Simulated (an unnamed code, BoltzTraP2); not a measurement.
# LiCuH2 (invented, CuAu-ordered zincblende type): band edges, effective masses and transport, part 2 of 3

Wanted: the gap, valleys, effective masses and constant-relaxation-time transport of LiCuH2 (invented, CuAu-ordered zincblende type).

unnamed code; DFT LDA, scalar-relativistic, plane waves, PAW.

So far, gap on the ground-state mesh (eV): step 2 (a first look on a coarse mesh) 0.533; step 3 (rough relaxation) 0.291; step 4 (relaxing the structure) 0.166; step 5 (tight relaxation) 0.169. The relaxed cell has a = 2.760, c = 4.109 Å (conventional setting).

### Step 6. Bands over the whole zone

Transport needs the bands over the whole zone. They are solved at fixed density on 18×18×12 points, with empty bands.

input.yaml reads:

```yaml
crystal:
  lattice:
    - [2.7604557179, 0.0, 0.0]
    - [0.0, 2.7604557179, 0.0]
    - [0.0, 0.0, 4.1091789571]
  atoms:
    - { symbol: Li, position: [0.0, 0.0, 0.0] }
    - { symbol: Cu, position: [0.5, 0.5, 0.5] }
    - { symbol: H, position: [0.0, 0.5, 0.2756865592] }
    - { symbol: H, position: [0.5, 0.0, 0.7243134408] }
kpoints:
  mp_grid: { grid: [12, 12, 10] }
  band_path:
    path:
      - [[0.0, 0.0, 0.0], [0.0, 0.5, 0.0], [0.5, 0.5, 0.0], [0.0, 0.0, 0.0], [0.0, 0.0, 0.5], [0.0, 0.5, 0.5], [0.5, 0.5, 0.5], [0.0, 0.0, 0.5]]
      - [[0.0, 0.5, 0.0], [0.0, 0.5, 0.5]]
      - [[0.5, 0.5, 0.0], [0.5, 0.5, 0.5]]
    npoints: 8
hamiltonian:
  xc: lda
scf:
  occupations: { method: gaussian, width: 0.01 }
  n_extra_bands: 10
output:
  eigenvalues: true
  boltztrap: { nscf_kmesh: [18, 18, 12] }
checkpoint:
  read: start.run
  write: ck
  compress: false
  write_wavefunctions: false
  write_every: 100000
```

The run is started by

```sh
> dft run input.yaml --threads 2 --pin off --max-ram 5120MiB --backend cpu --events-out ev --progress --plain --runs-dir out
```

Numbers of over 12 decimals in the logs are rounded to 6 here.

The log of the run:

```text
[...]
Crystal: 4 atoms, lattice volume = 31.312 Å³
Basis set: ecut = 420 eV, 633 PW (Γ)
Bands: 22, of which v1, the nominal top of the filled ones, is band 12 counted from 1 (11 counted from 0)
Symmetry: 8 space group operations
[...]
k-points: 168 of 1440 (time reversal used)
[...]
SCF iter   6: F=-6789.376519 eV  HF=-6789.376519 eV  |F-HF|=1.82e-12  |Δ(HF+E_count)|=  9.09e-13  Δρ=3.27e-8  dr2=1.70e-13  ethr=1.00e-12  ⟨swp⟩=1.0  Hψ=8064  notcnv=0
SCF 1 converged in 6 iterations: F = -6789.376519 eV  dr2 = 1.70e-13
[...]
NSCF: frozen V_eff on 75 k-points
[...]
SCF converged after 6 iterations
Free energy (F): -6789.376519 eV
[...]
Internal energy: -6789.376519 eV  (E = F + TS)
E sigma→0 (E₀):  -6789.376519 eV
Fermi energy:    7.189043 eV
[...]
--- Band table (eV; the first three rows and the last of 168) ---
  k-point 0: bands = [... 8 lower, 4.7109, 4.7109, 5.0194, 5.1130, 11.9924, 17.1261, 17.1427, 17.1427, ... 6 higher]
  k-point 1: bands = [... 8 lower, 4.7076, 4.7076, 4.9229, 5.1130, 12.2790, 17.1923, 17.2472, 17.2472, ... 6 higher]
  k-point 2: bands = [... 8 lower, 4.6990, 4.6990, 4.7066, 5.1132, 13.0382, 17.3536, 17.5585, 17.5585, ... 6 higher]
  k-point 167: bands = [... 8 lower, 4.8075, 5.3233, 6.5858, 6.5858, 11.6155, 11.6155, 11.9774, 12.5599, ... 6 higher]
```

The job ended after 12 s (2 threads of Intel Xeon Platinum 8259CL at 2.50GHz (Skylake/Cascade Lake), shared host; peak memory 0.47 GiB; 24 s of CPU time).

The electronic bands at the labelled points (eV, zero at the Fermi level of the run; v1 is the highest filled band, c1 the lowest empty one):

```csv
point,v4,v3,v2,v1,c1,c2,c3
Γ,-2.48,-2.48,-2.17,-2.08,4.80,9.94,9.95
halfway,-2.97,-2.44,-2.30,-0.81,3.47,5.78,8.81
X,-2.55,-2.51,-2.41,-1.34,2.91,4.89,7.06
halfway,-2.85,-2.71,-1.82,-1.26,4.40,5.78,7.69
M,-2.63,-1.86,-1.49,-1.49,3.42,6.99,8.72
halfway,-2.89,-2.88,-2.51,-0.09,4.13,5.24,7.45
Γ,-2.48,-2.48,-2.17,-2.08,4.80,9.94,9.95
halfway,-2.60,-2.50,-2.50,-2.08,6.34,10.19,10.60
Z,-2.88,-2.51,-2.51,-2.08,8.62,8.93,12.33
halfway,-2.78,-2.47,-2.30,-2.24,4.31,5.49,11.32
R,-2.50,-2.42,-2.39,-1.90,0.08,3.34,13.28
halfway,-2.78,-2.47,-1.36,-1.00,1.00,3.58,9.02
A,-2.38,-1.87,-0.60,-0.60,4.43,4.43,4.79
halfway,-2.96,-2.59,-2.49,-1.33,4.17,4.80,7.59
Z,-2.88,-2.51,-2.51,-2.08,8.62,8.93,12.33
jump to X,-2.55,-2.51,-2.41,-1.34,2.91,4.89,7.06
halfway,-2.51,-2.47,-2.42,-1.49,1.14,3.97,9.97
R,-2.50,-2.42,-2.39,-1.90,0.08,3.34,13.28
jump to M,-2.63,-1.86,-1.49,-1.49,3.42,6.99,8.72
halfway,-2.51,-1.86,-1.09,-1.09,3.78,5.83,5.83
A,-2.38,-1.87,-0.60,-0.60,4.43,4.43,4.79
```

The electronic bands as a text plot (rows in eV, shown from -8.1 to 4.6 only):

```
    4.3 |  +      +     +++                   ++  +++    +      +
    3.8 |        +  + +                +    ++  ++        +   ++
    3.3 |   +   +    +                  ++++  + + +        +++
    2.7 |     ++                      +          +
    2.2 |    +                                           +
    1.7 |                              +     +
    1.1 |                                   +             +
    0.6 |                               +  +
    0.1 |               ***              ++                ++
   -0.4 |              *   *                  ****              *
   -1.0 |  ****       *     *               **  * *            *
   -1.5 | *    *******                    ***      **    *** **
   -2.0 |***     ** ****    ***************   ****   ****   *****
   -2.5 |********************************************************
   -3.1 |***********   *****************  ***     **********
   -3.6 |          *****                     *****           ****
   -4.1 |
   -4.7 |           ***                                      **
   -5.2 |****     **  **********            *******            **
   -5.7 |    ******    *        **    ******      ****   ****
   -6.2 |       **      **        ****  **            *******
   -6.8 |     **                       *           **
   -7.3 |    *            *           *              *
   -7.8 |                            *                *
         Γ     X     M        Γ   Z      R     A       Z|X R|M  A
```

The path shows an indirect gap of 0.17 eV (valence top between M and Γ, conduction bottom at R). The least direct gap is 1.78 eV.

### Step 7. Search between mesh points

An extremum need not lie on a mesh point. Small steps around each candidate give slope and curvature, and a Newton step moves towards the true extremum.

input.yaml, the sections that differ from step 6:

```yaml
kpoints:
  mp_grid: { grid: [12, 12, 10] }
output:
  eigenvalues: true
  eigenstates:
    kpoints:
      - [0.277777778, 0.277777778, 0.0]
      - [0.305555556, 0.277777778, 0.0]
      - [0.277777778, 0.305555556, 0.0]
      - [0.277777778, 0.277777778, 0.041349644]
      - [0.297419633, 0.297419633, 0.0]
      - [0.297419633, 0.258135923, 0.0]
      - [0.297419633, 0.277777778, 0.029238613]
      - [0.297419633, 0.277777778, -0.029238613]
      [... 30 more points cut here ...]
# crystal, hamiltonian, scf, checkpoint: as in step 6
```

The log of the run:

```text
[...]
Crystal: 4 atoms, lattice volume = 31.312 Å³
Basis set: ecut = 420 eV, 633 PW (Γ)
Bands: 22, of which v1, the nominal top of the filled ones, is band 12 counted from 1 (11 counted from 0)
Symmetry: 8 space group operations
[...]
k-points: 168 of 1440 (time reversal used)
[...]
SCF iter   6: F=-6789.376519 eV  HF=-6789.376519 eV  |F-HF|=1.82e-12  |Δ(HF+E_count)|=  9.09e-13  Δρ=3.27e-8  dr2=1.70e-13  ethr=1.00e-12  ⟨swp⟩=1.0  Hψ=8064  notcnv=0
SCF 1 converged in 6 iterations: F = -6789.376519 eV  dr2 = 1.70e-13
[...]
SCF converged after 6 iterations
Free energy (F): -6789.376519 eV
[...]
Internal energy: -6789.376519 eV  (E = F + TS)
E sigma→0 (E₀):  -6789.376519 eV
Fermi energy:    7.189043 eV
[...]
--- Band table (eV; the first three rows and the last of 168) ---
  k-point 0: bands = [... 8 lower, 4.7109, 4.7109, 5.0194, 5.1130, 11.9924, 17.1261, 17.1427, 17.1427, ... 6 higher]
  k-point 1: bands = [... 8 lower, 4.7076, 4.7076, 4.9229, 5.1130, 12.2790, 17.1923, 17.2472, 17.2472, ... 6 higher]
  k-point 2: bands = [... 8 lower, 4.6990, 4.6990, 4.7066, 5.1132, 13.0382, 17.3536, 17.5585, 17.5585, ... 6 higher]
  k-point 167: bands = [... 8 lower, 4.8075, 5.3233, 6.5858, 6.5858, 11.6155, 11.6155, 11.9774, 12.5599, ... 6 higher]
```

Run time: 5.5 s. Hardware: 2 threads; peak memory 0.47 GiB.

### Step 8. Locating the extrema

input.yaml, the sections that differ from step 7:

```yaml
output:
  eigenvalues: true
  eigenstates:
    kpoints:
      - [0.275437787, 0.275437787, 0.0]
      - [0.284697046, 0.275437787, 0.0]
      - [0.275437787, 0.284697046, 0.0]
      - [0.275437787, 0.275437787, 0.013783215]
      - [0.281985072, 0.281985072, 0.0]
      - [0.281985072, 0.268890502, 0.0]
      - [0.281985072, 0.275437787, 0.009746204]
      - [0.281985072, 0.275437787, -0.009746204]
      [... 30 more points cut here ...]
# crystal, kpoints, hamiltonian, scf, checkpoint: as in step 7
```

The log of the run:

```text
[...]
Crystal: 4 atoms, lattice volume = 31.312 Å³
Basis set: ecut = 420 eV, 633 PW (Γ)
Bands: 22, of which v1, the nominal top of the filled ones, is band 12 counted from 1 (11 counted from 0)
Symmetry: 8 space group operations
[...]
k-points: 168 of 1440 (time reversal used)
[...]
--- Band table (eV; the first three rows and the last of 168) ---
  k-point 0: bands = [... 8 lower, 4.7109, 4.7109, 5.0194, 5.1130, 11.9924, 17.1261, 17.1427, 17.1427, ... 6 higher]
  k-point 1: bands = [... 8 lower, 4.7076, 4.7076, 4.9229, 5.1130, 12.2790, 17.1923, 17.2472, 17.2472, ... 6 higher]
  k-point 2: bands = [... 8 lower, 4.6990, 4.6990, 4.7066, 5.1132, 13.0382, 17.3536, 17.5585, 17.5585, ... 6 higher]
  k-point 167: bands = [... 8 lower, 4.8075, 5.3233, 6.5858, 6.5858, 11.6155, 11.6155, 11.9774, 12.5599, ... 6 higher]
[key lines of the parts left out:]
SCF converged after 6 iterations
Free energy (F): -6789.376519 eV
Fermi energy:    7.189043 eV
```

Run time: 5.5 s. Hardware: 2 threads; peak memory 0.47 GiB; 11 s of CPU time.

### Step 9. Curvature at the band edges

Central differences along 13 directions give the curvature at each extremum. Two step lengths are used, which the caption names.

input.yaml, the sections that differ from step 8:

```yaml
output:
  eigenvalues: true
  eigenstates:
    kpoints:
      - [0.0, -0.5, -0.5]
      - [0.003514721, -0.5, -0.5]
      - [0.0, -0.496485279, -0.5]
      - [0.0, -0.5, -0.494768031]
      - [0.002485283, -0.497514717, -0.5]
      - [0.002485283, -0.502485283, -0.5]
      - [0.002485283, -0.5, -0.496300439]
      - [0.002485283, -0.5, -0.503699561]
      [... 151 more points cut here ...]
# crystal, kpoints, hamiltonian, scf, checkpoint: as in step 8
```

The log of the run:

```text
[...]
Crystal: 4 atoms, lattice volume = 31.312 Å³
Basis set: ecut = 420 eV, 633 PW (Γ)
Bands: 22, of which v1, the nominal top of the filled ones, is band 12 counted from 1 (11 counted from 0)
Symmetry: 8 space group operations
[...]
k-points: 168 of 1440 (time reversal used)
[...]
SCF iter   6: F=-6789.376519 eV  HF=-6789.376519 eV  |F-HF|=1.82e-12  |Δ(HF+E_count)|=  9.09e-13  Δρ=3.27e-8  dr2=1.70e-13  ethr=1.00e-12  ⟨swp⟩=1.0  Hψ=8064  notcnv=0
SCF 1 converged in 6 iterations: F = -6789.376519 eV  dr2 = 1.70e-13
[...]
SCF converged after 6 iterations
Free energy (F): -6789.376519 eV
[...]
Internal energy: -6789.376519 eV  (E = F + TS)
E sigma→0 (E₀):  -6789.376519 eV
Fermi energy:    7.189043 eV
[...]
--- Band table (eV; the first three rows and the last of 168) ---
  k-point 0: bands = [... 8 lower, 4.7109, 4.7109, 5.0194, 5.1130, 11.9924, 17.1261, 17.1427, 17.1427, ... 6 higher]
  k-point 1: bands = [... 8 lower, 4.7076, 4.7076, 4.9229, 5.1130, 12.2790, 17.1923, 17.2472, 17.2472, ... 6 higher]
  k-point 2: bands = [... 8 lower, 4.6990, 4.6990, 4.7066, 5.1132, 13.0382, 17.3536, 17.5585, 17.5585, ... 6 higher]
  k-point 167: bands = [... 8 lower, 4.8075, 5.3233, 6.5858, 6.5858, 11.6155, 11.6155, 11.9774, 12.5599, ... 6 higher]
```

Wall time 7.7 s (2 threads); peak memory 0.46 GiB; 15 s of CPU time.

Numbers from this step:

| Quantity | Value |
| --- | --- |
| gap | 0.1184 eV |
| least direct gap at the extrema | 1.986 eV |

Principal masses from central differences at 0.008 and 0.03 1/Å; none where several bands meet, where no mass tensor could be fitted or where the gap at the point is too small for a parabola. Band extrema:

```csv
band,point,k1,k2,k3,valleys in the zone,degeneracy,E - E_VBM (eV),direct gap there (eV),m1 (m_e),m2 (m_e),m3 (m_e),DOS mass of one valley (m_e),conductivity mass (m_e),non-parabolicity (1/eV)
conduction,R,0,-0.5,-0.5,2,1,0.1184,1.986,0.171,0.541,1.78,0.549,0.364,-
valence,Γ-M 0.55,0.2755,0.2755,0,4,1,0,4.165,0.502,0.849,1.67,0.892,0.796,-
valence,"(0.39,0.39,-0.5)",0.392,0.392,-0.5,4,1,-0.2623,3.072,0.529,0.584,27.9,2.05,0.825,-
```

Cartesian directions of the cell. Directional masses, by row:

```csv
band,point,branch from the edge,offset from the edge (eV),m along 100 (m_e),m along 010 (m_e),m along 001 (m_e),m along 110 (m_e),m along 101 (m_e),m along 011 (m_e),m along 111 (m_e)
conduction,R,1,0,1.85,0.173,0.547,0.312,0.841,0.26,0.361
valence,Γ-M 0.55,1,0,0.635,0.635,1.65,0.494,0.915,0.915,0.661
valence,"(0.39,0.39,-0.5)",1,0,0.555,0.555,29.4,0.529,1.09,1.09,0.787
```

The refined gap is 0.118 eV, 51 meV under the value on the ground-state mesh, which misses an extremum.

(Part 2 of 3 ends here.)

[Launcher and loader lines and one remark on files are left out of these logs.]

[Logs are printed without paths, hosts, clocks, repeated set-up lines and the standing remarks that a program may print on its own settings, such as how far it seeks lower states.]

[Hosts, paths, dates, database ids (printed as entryN), source tags and the programs' standing remarks are cut or masked in the printed files.]
